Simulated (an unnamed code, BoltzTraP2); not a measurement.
# MgSnS2 (invented, CuAu-ordered zincblende type): band edges, effective masses and transport

How do electrons and holes move in MgSnS2 (invented, CuAu-ordered zincblende type)? Find the band edges, their curvature and the transport coefficients against doping.

Main program and level: unnamed code; DFT LDA, scalar-relativistic, plane waves, PAW.

**1. Set-up**

The structure is tetragonal, space group P-4m2 (No. 115). Conventional cell: a = 3.985 Å, b = 3.985 Å, c = 5.635 Å, α = 90.00°, β = 90.00°, γ = 90.00°. Mg has 4 S at 2.44 Å nearest. Nearest to Sn lie 4 S at 2.44 Å. Nearest to S lie 2 Sn at 2.44 Å and 2 Mg at 2.44 Å. Farther neighbours and most contacts between anions are not listed.

Structure file:

```cif
data_structure
_symmetry_space_group_name_H-M 'P 1'
_symmetry_Int_Tables_number 1
_cell_length_a 3.9845
_cell_length_b 3.9845
_cell_length_c 5.6349
_cell_angle_alpha 90.000
_cell_angle_beta 90.000
_cell_angle_gamma 90.000
_cell_volume 89.46
loop_
_atom_site_label
_atom_site_type_symbol
_atom_site_fract_x
_atom_site_fract_y
_atom_site_fract_z
_atom_site_occupancy
Mg1 Mg 0.00000 0.00000 0.00000 1
Sn2 Sn 0.50000 0.50000 0.50000 1
S3 S 0.00000 0.50000 0.25000 1
S4 S 0.50000 0.00000 0.75000 1
```

**2. A first look on a coarse mesh**

A coarse mesh with broad smearing shows cheaply whether there is a gap and how far the cell is from rest. The later settings follow from it.

input.yaml reads:

```yaml
crystal:
  lattice:
    - [3.9845, 0.0, 0.0]
    - [0.0, 3.9845, 0.0]
    - [0.0, 0.0, 5.63494]
  atoms:
    - { symbol: Mg, position: [0.0, 0.0, 0.0] }
    - { symbol: Sn, position: [0.5, 0.5, 0.5] }
    - { symbol: S, position: [0.0, 0.5, 0.25] }
    - { symbol: S, position: [0.5, 0.0, 0.75] }
kpoints:
  mp_grid: { grid: [4, 4, 4] }
hamiltonian:
  xc: lda
scf:
  occupations: { method: gaussian, width: 0.1 }
output:
  forces: true
  stress: true
  eigenvalues: true
```

Launch:

```bash
$ dft run input.yaml --threads 2 --pin off --max-ram 5120MiB --backend cpu --events-out ev --progress --plain --runs-dir out
```

Numbers of over 12 decimals in the logs are rounded to 6 here.

What it wrote:

```text
Engine: dft, x86_64-unknown-linux-gnu
Pseudopotentials: kind: paw
Pseudopotential: Mg, paw, valence charge 10, recommended cutoff 420 eV (normal), Mg.paw
Pseudopotential: Sn, paw, valence charge 14, recommended cutoff 420 eV (normal), Sn.paw
Pseudopotential: S, paw, valence charge 6, recommended cutoff 420 eV (normal), S.paw
Functional definition: SPW92
  exchange = slater_x
  correlation = pw_c
Crystal: 4 atoms, lattice volume = 89.462 Å³
Basis set: ecut = 420 eV, 1739 PW (Γ)
Bands: 22, of which v1, the nominal top of the filled ones, is band 18 counted from 1 (17 counted from 0)
Symmetry: 8 space group operations
Space group: P-4m2 (ITA 115), of the structure as read, at distance tolerance 4.5e-5 Å
k-points: 18 of 64 (time reversal used)
Non-local potential: Mg, projectors of the file, l = 0: 3, l = 1: 2, l = 2: 1
Non-local potential: Sn, projectors of the file, l = 0: 2, l = 1: 2, l = 2: 2, l = 3: 2
Non-local potential: S, projectors of the file, l = 0: 2, l = 1: 2, l = 2: 2
PAW form: soft (Blöchl's): semilocal exchange-correlation on the pseudo side does not see the compensation charge
PAW frozen core: Mg, regenerated for the run's functional, and the local potential with it (the file was generated under x = pbe(κ = 0.804, μ = 0.219515), c = pbe(β = 0.066725))
PAW frozen core: Sn, regenerated for the run's functional, and the local potential with it (the file was generated under x = pbe(κ = 0.804, μ = 0.219515), c = pbe(β = 0.066725))
PAW frozen core: S, regenerated for the run's functional, and the local potential with it (the file was generated under x = pbe(κ = 0.804, μ = 0.219515), c = pbe(β = 0.066725))
PAW one-centre angular grid: Mg, 110 points (default); XC on 64 Gauss nodes
PAW one-centre angular grid: Sn, 590 points (default); XC on 64 Gauss nodes
PAW one-centre angular grid: S, 110 points (default); XC on 64 Gauss nodes
Initial density: superposition of atomic densities (neutral atoms: chi_scale 0, normalization atom), corrected by the library's trained network
Initial wavefunctions: pseudopotential atomic-orbital guess
Functional: x = slater, c = lda
SCF iter   1: F=—  HF=-9521.848566 eV  |F-HF|=—  |Δ(HF+E_count)|=         —  Δρ=7.64e-3  dr2=5.32e-2  ethr=1.77e-3  ⟨swp⟩=5.8  Hψ=1958  notcnv=0
preconditioner: auto → Resta (q_TF=auto, 2.344 Å⁻¹)  ε∞=4.2  [insulator: Δε(μ)=0.222 eV  Ē_g=9.296 eV  σ=0.100 eV  W_gap=0.69  n_scr=20 (ndim 8)  ℏωp=16.7 eV  f_vac=0.004  D(μ)=2.89/eV (n_scr^D=20)  ε∞_Penn≈4.2]
SCF iter   2: F=—  HF=-9521.831675 eV  |F-HF|=—  |Δ(HF+E_count)|=   1.69e-2  Δρ=3.84e-3  dr2=1.39e-2  ethr=1.48e-4  ⟨swp⟩=1.8  Hψ=742  notcnv=0
SCF iter   3: F=—  HF=-9521.826382 eV  |F-HF|=—  |Δ(HF+E_count)|=   5.29e-3  Δρ=5.95e-4  dr2=5.85e-4  ethr=3.87e-5  ⟨swp⟩=2.2  Hψ=569  notcnv=0  defer=1
SCF iter   4: F=—  HF=-9521.826236 eV  |F-HF|=—  |Δ(HF+E_count)|=   1.46e-4  Δρ=1.38e-4  dr2=3.92e-5  ethr=1.63e-6  ⟨swp⟩=2.0  Hψ=544  notcnv=0  defer=1
SCF iter   5: F=—  HF=-9521.826234 eV  |F-HF|=—  |Δ(HF+E_count)|=   2.43e-6  Δρ=4.57e-5  dr2=2.48e-6  ethr=1.09e-7  ⟨swp⟩=2.3  Hψ=577  notcnv=0  defer=1
SCF iter   6: F=—  HF=-9521.826233 eV  |F-HF|=—  |Δ(HF+E_count)|=   4.16e-7  Δρ=1.28e-5  dr2=1.45e-7  ethr=6.89e-9  ⟨swp⟩=2.0  Hψ=650  notcnv=0  defer=1
SCF iter   7: F=-9521.826233 eV  HF=-9521.826233 eV  |F-HF|=5.43e-9  |Δ(HF+E_count)|=   1.72e-8  Δρ=3.40e-6  dr2=7.86e-9  ethr=2.78e-10  ⟨swp⟩=6.0  Hψ=1819  notcnv=0
SCF 1 converged in 7 iterations: F = -9521.826233 eV  dr2 = 7.86e-9
  greatest PAW one-centre occupation: 1.000 electrons in one spin orbital (limit 2), on the Mg atom at site 0 (counted from 0), in its partial waves of l = 1
SCF converged after 7 iterations
Free energy (F): -9521.826233 eV
Harris-Foulkes:  -9521.826233 eV  (|F-HF|=5.43e-9)
Internal energy: -9521.811423 eV  (E = F + TS)
E sigma→0 (E₀):  -9521.818828 eV
Entropy (-TS):   -0.014811 eV (-3.703 meV/atom)
Fermi energy:    8.469585 eV
--- Per-component energies (eV) ---
  E_band       = -465.703053
  E_kinetic    = 487.889995
  E_local      = -3036.305035  (includes V_loc(G=0)·N_el)
  E_nonlocal   = 128.300429
  E_hartree    = 1331.285258
  E_xc         = -605.538513
  E_vxc        = -317.785622  (∫ρ·V_xc dr)
  E_paw        = -5401.253354  (= ΣΔE_a)
  E_vpaw       = -390.371330  (= ΣTr[D̂ρ^β])
  E_aug_tail   = 0.000007  (compensation charges beyond the density's cutoff)
  E_ewald      = -2427.071982
  E_core_change = 0.881773  (= ΣΔE_core)
  E_smearing   = -0.014811  (= −TS)
  E_closure    = -0.000000  (closes the sum)
  Σ components = -9521.826233   (vs F -9521.826233, Δ=0.00e0)
--- Forces (eV/Å), atoms counted from 1 ---
  atom   1  Mg    -0.00000000     0.00000000     0.00000000
  atom   2  Sn     0.00000000     0.00000000     0.00000000
  atom   3  S      0.00000000     0.00000000    -2.24339747
  atom   4  S     -0.00000000     0.00000000     2.24339747
  max |Σ_I F_I| component: 3.12e-17 eV/Å
--- Stress (GPa, compression-positive) ---
       13.521490       0.000000      -0.000000
        0.000000      13.521490       0.000000
       -0.000000       0.000000      11.885733
  P = ⅓ Tr σ = 12.9762 GPa (129.762 kbar)
--- Band table (eV; the first three rows and the last of 18) ---
  k-point 0: bands = [... 14 lower, 4.6702, 4.7237, 4.7237, 5.9766, 7.5984, 9.3403, 10.9333, 10.9333]
  k-point 1: bands = [... 14 lower, 3.6992, 4.4961, 4.4961, 6.9526, 7.9309, 9.6245, 10.8707, 11.3375]
  k-point 2: bands = [... 14 lower, 3.2702, 4.2258, 4.2258, 7.7631, 8.1749, 9.8745, 10.7455, 11.8846]
  k-point 17: bands = [... 14 lower, 2.6556, 2.6556, 2.8796, 9.3814, 9.8514, 9.8514, 12.1721, 12.1721]
```

Wall time 0.66 s (2 threads of AMD EPYC 9R45, shared host); peak memory 0.34 GiB.

This step gave:

| Quantity | Value |
| --- | --- |
| free energy | -9521.8262 eV |
| energy at zero smearing | -9521.8188 eV |
| smearing term TS | 0.01481 eV |
| pressure | 12.98 GPa |
| energy per atom | -2380.4547 eV |
| volume per atom | 22.37 Å³ |
| gap on the ground-state mesh | 0 eV |

Force by atom:

```csv
atom,x (eV/Å),y (eV/Å),z (eV/Å),size
Mg1,0.00,0.00,0.00,0.00
Sn2,0.00,0.00,0.00,0.00
S3,0.00,0.00,-2.24,2.24
S4,0.00,0.00,2.24,2.24
```

The cell starts compressed (13.0 GPa), and the mesh shows no gap.

**3. Rough relaxation**

The start is far from rest, so a rough relaxation on the coarse mesh comes first.

input.yaml, as its differences from that of step 2:

```diff
@@ -11,3 +11,3 @@
 kpoints:
-  mp_grid: { grid: [4, 4, 4] }
+  mp_grid: { grid: [6, 6, 4] }
 hamiltonian:
@@ -20 +20,6 @@
   eigenvalues: true
+relax:
+  adjacent_minimum: "off"
+  f_tol: 0.05
+  max_steps: 80
+  cell: { stress_tol: 0.5 }
```

What it wrote:

```text
[...]
Crystal: 4 atoms, lattice volume = 89.462 Å³
Basis set: ecut = 420 eV, 1739 PW (Γ)
Bands: 22, of which v1, the nominal top of the filled ones, is band 18 counted from 1 (17 counted from 0)
Symmetry: 8 space group operations
[...]
k-points: 30 of 144 (time reversal used)
[...]
SCF iter   1: F=—  HF=-9521.835205 eV  |F-HF|=—  |Δ(HF+E_count)|=         —  Δρ=7.23e-3  dr2=4.48e-2  ethr=1.77e-3  ⟨swp⟩=5.9  Hψ=3368  notcnv=0
[...]
SCF iter   7: F=-9521.816455 eV  HF=-9521.816455 eV  |F-HF|=2.74e-8  |Δ(HF+E_count)|=   4.02e-9  Δρ=6.96e-6  dr2=6.19e-8  ethr=2.78e-10  ⟨swp⟩=7.3  Hψ=3443  notcnv=0
SCF 1 converged in 7 iterations: F = -9521.816455 eV  dr2 = 6.19e-8
[...]
relax step   1: F+E_penalty+E_count = -9521.81645507 eV  Δ(F+E_penalty+E_count) = +0.000e0 eV  max|allowed force component| = 2.137e0 eV/Å  Δτ_max = 0.0000 Å  P = +12.947 GPa  Ω = 89.462 Å³  (7 SCF iters, dr2 threshold 1.00e-7 eV, accepted)
Crystal: 4 atoms, lattice volume = 101.286 Å³
Basis set: ecut = 420 eV, 1939 PW (Γ)
[...]
iter 1 solved again at ethr=1.28e-4 eV; its pass at ethr=3.10e-3 eV (dr2=4.63e-2 eV) is discarded
[...]
SCF iter   6: F=-9522.847943 eV  HF=-9522.847943 eV  |F-HF|=3.74e-8  |Δ(HF+E_count)|=   4.56e-7  Δρ=1.46e-5  dr2=2.55e-7  ethr=1.11e-9  ⟨swp⟩=5.4  Hψ=3572  notcnv=0
SCF 2 converged in 6 iterations: F = -9522.847943 eV  dr2 = 2.55e-7
relax step   2: F+E_penalty+E_count = -9522.84794347 eV  Δ(F+E_penalty+E_count) = -1.031e0 eV  max|allowed force component| = 7.748e-1 eV/Å  Δτ_max = 0.1554 Å  P = +3.264 GPa  Ω = 101.286 Å³  energy of the carried Pulay correction = -2.527e-3 eV  (6 SCF iters, dr2 threshold 4.00e-7 eV, accepted)
Crystal: 4 atoms, lattice volume = 106.781 Å³
Basis set: ecut = 420 eV, 2081 PW (Γ)
[...]
SCF iter   6: F=-9522.977261 eV  HF=-9522.977261 eV  |F-HF|=1.93e-8  |Δ(HF+E_count)|=   7.62e-7  Δρ=8.45e-6  dr2=1.02e-7  ethr=1.11e-9  ⟨swp⟩=7.1  Hψ=3252  notcnv=0
SCF 3 converged in 6 iterations: F = -9522.977261 eV  dr2 = 1.02e-7
relax step   3: F+E_penalty+E_count = -9522.97726145 eV  Δ(F+E_penalty+E_count) = -1.293e-1 eV  max|allowed force component| = 1.258e-2 eV/Å  Δτ_max = 0.0874 Å  P = -0.026 GPa  Ω = 106.781 Å³  energy of the carried Pulay correction = -3.598e-3 eV  (6 SCF iters, dr2 threshold 4.00e-7 eV, accepted)
[...]
SCF iter   4: F=-9522.980482 eV  HF=-9522.980482 eV  |F-HF|=4.69e-10  |Δ(HF+E_count)|=   2.52e-9  Δρ=1.53e-6  dr2=2.47e-9  ethr=1.11e-11  ⟨swp⟩=4.7  Hψ=3044  notcnv=0
SCF 4 converged in 4 iterations: F = -9522.980482 eV  dr2 = 2.47e-9
relax step   4: F+E_penalty+E_count = -9522.98048215 eV  Δ(F+E_penalty+E_count) = -3.221e-3 eV  max|allowed force component| = 1.429e-2 eV/Å  Δτ_max = 0.0000 Å  P = -0.015 GPa  Ω = 106.781 Å³  stress off target by 2.70e-1 GPa  SCF on the basis re-selected at this cell (its energy is not comparable with the rows above)  (4 SCF iters)
basis re-selected at this cell: Δ(F+E_penalty+E_count) = -3.221e-3 eV, ΔP = +0.011 GPa vs the last step (what re-selecting the basis moved, of the pressure what is left beyond the Pulay correction that the steps carried, after the strain that the cell walked since its last selection, with what the two solves' SCF thresholds leave and, on support functions, any second-order correction that the steps lacked; it is no measure of the basis error at this ecutwfc). The dense FFT grid was sized anew with the basis: this SCF ran on 30×30×45 points, the steps before it on 27×27×40, so part of this shift can come from that change (see relax.cell in the input reference). [rest of the remark cut]
SCF converged after 4 iterations
Free energy (F): -9522.980482 eV
[...]
Internal energy: -9522.979546 eV  (E = F + TS)
E sigma→0 (E₀):  -9522.980014 eV
Entropy (-TS):   -0.000936 eV (-0.234 meV/atom)
Fermi energy:    5.787255 eV
[...]
--- Forces (eV/Å), atoms counted from 1 ---
  atom   1  Mg    -0.00000000    -0.00000000    -0.00000000
  atom   2  Sn     0.00000000     0.00000000     0.00000000
  atom   3  S     -0.00000000    -0.00000000     0.01428578
  atom   4  S     -0.00000000    -0.00000000    -0.01428578
  max |Σ_I F_I| component: 5.93e-16 eV/Å
--- Stress (GPa, compression-positive) ---
       -0.156946       0.000000      -0.000000
        0.000000      -0.156946       0.000000
       -0.000000       0.000000       0.270034
  P = ⅓ Tr σ = -0.0146 GPa (-0.146 kbar)
--- Band table (eV; the first three rows and the last of 30) ---
  k-point 0: bands = [... 14 lower, 2.8118, 3.2591, 3.2591, 3.4702, 6.4616, 7.6030, 8.1636, 8.1636]
  k-point 1: bands = [... 14 lower, 2.1054, 3.0179, 3.0179, 4.3423, 6.4974, 7.8534, 8.4078, 8.4078]
  k-point 2: bands = [... 14 lower, 2.4425, 2.5954, 2.5954, 5.1317, 6.1896, 8.2761, 8.5843, 8.6718]
  k-point 29: bands = [... 14 lower, 1.5754, 1.5754, 1.9124, 5.7704, 7.4863, 7.4863, 9.5728, 9.7423]
--- Relaxed structure (3 steps of the walk, 3 accepted, 1 SCFs on fresh bases) ---
  F+E_penalty+E_count = -9522.98048215 eV   max|allowed force component| = 1.429e-2 eV/Å   (the final SCF, on the basis selected at the relaxed cell)
  cell:  # Å, volume = 106.7813 Å³
    - [4.219533, 0.0, 0]
    - [0.0, 4.219533, 0.0]
    - [0, 0.0, 5.997447]
  atoms:
    - { symbol: Mg, position: [0, 0.0, 6.157025544111587e-19] }
    - { symbol: Sn, position: [0.5, 0.5, 0.500000] }
    - { symbol: S, position: [0, 0.5, 0.206909] }
    - { symbol: S, position: [0.5, 0.0, 0.793091] }
```

Elapsed: 4.1 s, on 2 threads; peak memory 0.41 GiB.

Relaxation path:

```csv
step,energy less that of the first step (eV),largest force component (eV/Å),pressure (GPa),volume (Å³)
1,0.0000,2.1370,12.95,89.46
2,-1.0315,0.7748,3.26,101.29
3,-1.1608,0.0126,-0.03,106.78
4*,-1.1640,0.0143,-0.01,106.78
```

Relaxation steps marked * repeat the geometry before them on a plane-wave basis chosen anew for their cell, so energy and pressure can jump there.

Forces are held to the 8 operations that the run works with; a distortion that breaks them can't arise in this run.

```csv
"conventional cell, symmetrised",before,after,change
a (Å),3.985,4.220,+5.9 %
b (Å),3.985,4.220,+5.9 %
c (Å),5.635,5.997,+6.4 %
volume (Å³/atom),22.37,26.70,+19.4 %
```

The atoms that moved most (Å, as changes of fractional coordinates times the final cell):

```csv
atom,dx,dy,dz,length
S4,0.000,0.000,0.258,0.258
S3,0.000,0.000,-0.258,0.258
```

This step gave:

```yaml
free_energy: -9522.9805 eV
energy_at_zero_smearing: -9522.9800 eV
smearing_term_ts: 9.36e-4 eV
pressure: -0.01462 GPa
energy_per_atom: -2380.7450 eV
volume_per_atom: 26.70 Å³
vbm_k: -0.5, -0.5, -0.5
cbm_k: -0.5, -0.5, 0
gap_on_the_ground_state_mesh: 0.07561 eV
direct_gap_on_the_ground_state_mesh: 1.058 eV
```

The relaxation ends with a largest force component of 0.014 eV/Å and a pressure of -0.01 GPa.

**4. Relaxation**

Gaps and masses hang on the geometry, which is therefore relaxed at this level first.

input.yaml reads:

```yaml
crystal:
  lattice:
    - [4.2195325008, 0.0, 0.0]
    - [0.0, 4.2195325008, 0.0]
    - [0.0, 0.0, 5.9974469414]
  atoms:
    - { symbol: Mg, position: [0.0, 0.0, 0.0] }
    - { symbol: Sn, position: [0.5, 0.5, 0.5] }
    - { symbol: S, position: [0.0, 0.5, 0.2069085546] }
    - { symbol: S, position: [0.5, 0.0, 0.7930914454] }
kpoints:
  mp_grid: { grid: [8, 8, 6] }
hamiltonian:
  xc: lda
scf:
  occupations: { method: gaussian, width: 0.01 }
output:
  forces: true
  stress: true
  eigenvalues: true
relax:
  adjacent_minimum: "off"
  f_tol: 0.005
  max_steps: 80
  cell: { stress_tol: 0.05 }
```

What it wrote:

```text
[...]
Crystal: 4 atoms, lattice volume = 106.781 Å³
Basis set: ecut = 420 eV, 2081 PW (Γ)
Bands: 22, of which v1, the nominal top of the filled ones, is band 18 counted from 1 (17 counted from 0)
Symmetry: 8 space group operations
[...]
k-points: 60 of 384 (time reversal used)
[...]
--- Relaxed structure (7 steps of the walk, 6 accepted, 1 SCFs on fresh bases) ---
[...]
cell:  # Å, volume = 106.4397 Å³
    - [4.124259, 0, 0]
    - [0, 4.124259, 0.0]
    - [0, 0.0, 6.257656]
  atoms:
    - { symbol: Mg, position: [0, 0, -2.892436553297571e-19] }
    - { symbol: Sn, position: [0.5, 0.5, 0.500000] }
    - { symbol: S, position: [0, 0.5, 0.209605] }
    - { symbol: S, position: [0.5, 0, 0.790395] }
[key lines of the parts left out:]
SCF converged after 4 iterations
Free energy (F): -9522.988594 eV
Fermi energy:    5.702140 eV
P = ⅓ Tr σ = 0.0011 GPa (0.011 kbar)
```

Run time: 17 s. Hardware: 2 threads; peak memory 0.47 GiB; 32 s of CPU time.

Relaxation path:

```csv
step,energy less that of the first step (eV),largest force component (eV/Å),pressure (GPa),volume (Å³)
1,0.0000,0.0113,0.01,106.78
2,-0.0020,0.0085,-0.02,106.84
3,-0.0066,0.0487,-0.08,106.43
4,-0.0059,0.1035,0.12,105.96
5,-0.0072,0.0079,-0.02,106.31
6,-0.0077,0.0081,0.02,106.43
7,-0.0077,0.0001,0.00,106.44
8*,-0.0078,0.0002,0.00,106.44
```

Relaxation steps marked * repeat the geometry before them on a plane-wave basis chosen anew for their cell, so energy and pressure can jump there. Relaxation step 4 was tried and not accepted.

The run keeps the 8 symmetry operations that it works with, so distortions that break them were not tested.

```csv
"conventional cell, symmetrised",before,after,change
a (Å),4.220,4.124,-2.3 %
b (Å),4.220,4.124,-2.3 %
c (Å),5.997,6.258,+4.3 %
volume (Å³/atom),26.70,26.61,-0.3 %
```

The atoms that moved most (Å, as changes of fractional coordinates times the final cell):

```csv
atom,dx,dy,dz,length
S3,0.000,0.000,0.017,0.017
S4,0.000,0.000,-0.017,0.017
```

The relaxed structure:

```xyz
4
Lattice="4.1243 0.0000 0.0000 0.0000 4.1243 0.0000 0.0000 0.0000 6.2577" Properties=species:S:1:pos:R:3 pbc="T T T"
Mg    0.0000    0.0000    0.0000
Sn    2.0621    2.0621    3.1288
S     0.0000    2.0621    1.3116
S     2.0621    0.0000    4.9460
```

Numbers from this step:

| Property | Result |
| --- | --- |
| free energy | -9522.9886 eV |
| pressure | 0.001099 GPa |
| energy per atom | -2380.7471 eV |
| volume per atom | 26.61 Å³ |
| gap on the ground-state mesh | 0.2255 eV |
| direct gap on the ground-state mesh | 1.095 eV |

The relaxation ends with a largest force component of 2.0e-4 eV/Å and a pressure of 0.00 GPa.

**5. Tight relaxation**

The runs that follow take small differences, which need a base closer to rest than an ordinary relaxation gives.

input.yaml, the sections that differ from step 4:

```yaml
crystal:
  lattice:
    - [4.1242587414, 0.0, 0.0]
    - [0.0, 4.1242587414, 0.0]
    - [0.0, 0.0, 6.2576563904]
  atoms:
    - { symbol: Mg, position: [0.0, 0.0, 0.0] }
    - { symbol: Sn, position: [0.5, 0.5, 0.5] }
    - { symbol: S, position: [0.0, 0.5, 0.2096051207] }
    - { symbol: S, position: [0.5, 0.0, 0.7903948793] }
relax:
  adjacent_minimum: "off"
  f_tol: 0.001
  max_steps: 60
  cell: { stress_tol: 0.01 }
# kpoints, hamiltonian, scf, output: as in step 4
```

What it wrote:

```text
[...]
Crystal: 4 atoms, lattice volume = 106.440 Å³
Basis set: ecut = 420 eV, 2077 PW (Γ)
Bands: 22, of which v1, the nominal top of the filled ones, is band 18 counted from 1 (17 counted from 0)
Symmetry: 8 space group operations
[...]
k-points: 60 of 384 (time reversal used)
[...]
--- Relaxed structure (1 steps of the walk, 1 accepted, 1 SCFs on fresh bases) ---
[...]
cell:  # Å, volume = 106.4397 Å³
    - [4.1242587414, 0.0, 0.0]
    - [0.0, 4.1242587414, 0.0]
    - [0.0, 0.0, 6.2576563904]
  atoms:
    - { symbol: Mg, position: [0.0, 0.0, 0.0] }
    - { symbol: Sn, position: [0.5, 0.5, 0.500000] }
    - { symbol: S, position: [0.0, 0.5, 0.209605] }
    - { symbol: S, position: [0.5, 0.0, 0.790395] }
[key lines of the parts left out:]
SCF converged after 6 iterations
Free energy (F): -9522.988594 eV
Fermi energy:    5.702141 eV
P = ⅓ Tr σ = 0.0011 GPa (0.011 kbar)
```

Elapsed: 4.8 s, on 2 threads; peak memory 0.46 GiB.

Little changed from the start: no atom moved by 0.005 Å and no cell edge by 0.1 %.

[end of part 1 of 3]

[Launcher and loader lines and one remark on files are left out of these logs.]

[Logs are printed without paths, hosts, clocks, repeated set-up lines and the standing remarks that a program may print on its own settings, such as how far it seeks lower states.]

[Hosts, paths, dates, database ids (printed as entryN), source tags and the programs' standing remarks are cut or masked in the printed files.]
